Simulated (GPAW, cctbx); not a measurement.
## Reading charge transfer from structure factors

SbPt, P6_3/mmc (no. 194), a = 3.6708 Å, b = 3.6708 Å, c = 7.3188 Å, α = 90.00°, β = 90.00°, γ = 120.00°.

```csv
atom,mult.,x,y,z
Pt1,2,1/3,2/3,1/4
Sb1,2,0,0,0
```

The structure was built from the NiAs structure type, with a starting volume within about 10 % of a database entry's, and then relaxed; it need not be the stable form.

Absolute values of the static structure factors of the conventional cell from DFT (PBE, GPAW) against free spherical atoms, in electrons:

| hkl | d (Å) | free atoms | crystal |
| --- | --- | --- | --- |
| 002 | 3.659 | 52.81 | 52.94 |
| 100 | 3.179 | 17.52 | 17.49 |
| 101 | 2.916 | 118.74 | 118.66 |
| 102 | 2.400 | 146.51 | 146.30 |
| 103 | 1.935 | 106.75 | 106.50 |
| 110 | 1.835 | 194.90 | 194.63 |
| 004 | 1.830 | 194.69 | 194.40 |
| 112 | 1.641 | 45.97 | 45.78 |
| 200 | 1.589 | 11.94 | 11.92 |
| 104 | 1.586 | 11.92 | 11.96 |

**Question.** Which way does charge move, and which reflections show it best?

Project each element's phase sum on the total phase. At low angle |F| should rise if density moves to atoms that scatter in phase and fall if it moves to atoms that scatter against it.

| hkl | Pt in phase | Sb in phase | change (e) | (%) |
| --- | --- | --- | --- | --- |
| 002 | +2.0 | -2.0 | +0.12 | +0.2 |
| 100 | -1.0 | +2.0 | -0.03 | -0.2 |
| 101 | +1.7 | 0.0 | -0.08 | -0.1 |
| 102 | +1.0 | +2.0 | -0.21 | -0.1 |
| 103 | +1.7 | 0.0 | -0.25 | -0.2 |
| 110 | +2.0 | +2.0 | -0.27 | -0.1 |
| 004 | +2.0 | +2.0 | -0.29 | -0.1 |
| 112 | +2.0 | -2.0 | -0.19 | -0.4 |

Low-angle reflections that set elements apart and change by more than 0.05 e: 002, 101 and 103. The real-space density gives Voronoi charges Pt -0.11, Sb +0.11 e. The signs that these charges predict hold for 002 and fail for 101 and 103, so the simple rule can't give the direction here. The reflections see the density near the nuclei and the atoms' change of size and shape; Voronoi cells count what crosses the midplanes.

What the underlying runs cost (SbPt), on shared hosts:

| program | run | level | atoms | k-mesh | cutoff | hardware | wall time |
| --- | --- | --- | --- | --- | --- | --- | --- |
| GPAW | relaxation | PBE | 4 | 6×6×3 | 570 eV | 4 MPI ranks of Arm Neoverse N1 | 3.8 min |
| GPAW | SCF and density | PBE | 4 | 7×7×3 | 450 eV | 4 MPI ranks of Arm Neoverse N1 | 21 s |
| cctbx | structure factors | – | – | – | – | 1 thread of Arm Neoverse N1 | 0.45 s |

Each time is that of one step. Some steps read the files of earlier runs, which need not all be listed here.

[Outputs are excerpts: Python notices, other lines and further rows are left out; steps that failed or that the build refused (PBEsol, TPSS) are not shown.]

[Logs are printed without paths, hosts, clocks, repeated set-up lines and the standing remarks that a program may print on its own settings, such as how far it seeks lower states.]
